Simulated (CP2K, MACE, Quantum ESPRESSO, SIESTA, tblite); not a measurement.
# Counterpoise by hand: Mo(110) on Al2O3(0001), film 4.5 A thick (113 atoms), CP2K double zeta, PBE+D3(BJ)

The cell holds 113 atoms (32 Al, 48 O and 33 Mo). Recipe: Mo(110) slab, 3 repeats (4.5 Å between outer planes), strained in the plane by up to 4.9 % to a cell of 80 Å^2 of Al2O3(0001) (1 repeats); 14 Å of vacuum, lowest layers held; starting gap 2.0 Å. Of 3 lateral registries the lowest after a short relaxation was kept. Relaxed with the MACE-MP-0b2 potential. The outermost Al of the bottom face are to be left free in later relaxations; the layers above them are held. Lattice constants are starting values near those of PBE.

Calculated with CP2K 2026.2: PBE+D3(BJ); DZVP-MOLOPT-SR, GTH-PBE potentials, 600 Ry; k-points Γ. All runs use one cell and frozen positions; the face is 80.15 Å².

```
                                              run  free energy (eV)
                                       whole cell        -84143.407
                                 lower part alone        -22877.855
                                 upper part alone        -61259.767
lower part, with the upper part's basis functions        -22877.949
upper part, with the lower part's basis functions        -61259.930
```

Task: Find the interaction energy per area with and without counterpoise, and the basis set superposition error of each part.

Worked:

Uncorrected: -84143.407 − (-22877.855) − (-61259.767) = -5.785 eV, or -72.2 meV/Å².

The added functions change the lower part by -22877.949 − (-22877.855) = -0.094 eV and the upper part by -61259.930 − (-61259.767) = -0.163 eV, both downwards, as a larger basis should.

Counterpoise: -84143.407 − (-22877.949) − (-61259.930) = -5.528 eV, or -69.0 meV/Å².

A plane-wave run of the same three cells (Quantum ESPRESSO, PBE+D3(BJ); plane waves, SSSP efficiency, 60/480 Ry; k-points Γ), whose basis doesn't follow the atoms, gives -5.574 eV, or -69.5 meV/Å². The uncorrected value lies 2.6 meV/Å² from it and the corrected one 0.6, on the other side.

Limits: the two programs also differ in potentials, and the geometry isn't a DFT minimum.

Wall times in the study that this comes from, which may hold more runs than are used here, on shared hosts:

| program | run | level | formula | atoms | k-mesh | basis | hardware | runs | wall time |
| --- | --- | --- | --- | --- | --- | --- | --- | --- | --- |
| Quantum ESPRESSO's pw.x | SCF | PBE+D3(BJ) | Al32Mo33O48 | 113 | 1×1×1 | – | 2 MPI ranks of Arm Neoverse V2 | 1 | 48 min |
| Quantum ESPRESSO's pw.x | SCF | PBE+D3(BJ) | Al2O3 | 80 | 1×1×1 | – | 2 MPI ranks of Arm Neoverse V2 | 1 | 26 min |
| Quantum ESPRESSO's pw.x | SCF | PBE+D3(BJ) | Mo | 33 | 1×1×1 | – | 2 MPI ranks of Arm Neoverse V2 | 1 | 10 min |

[Logs are printed without paths, hosts, clocks, repeated set-up lines and the standing remarks that a program may print on its own settings, such as how far it seeks lower states.]

[Hosts, paths, dates, database ids (printed as entryN), source tags and the programs' standing remarks are cut or masked in the printed files.]

[This study's Quantum ESPRESSO runs used version 7.5.]
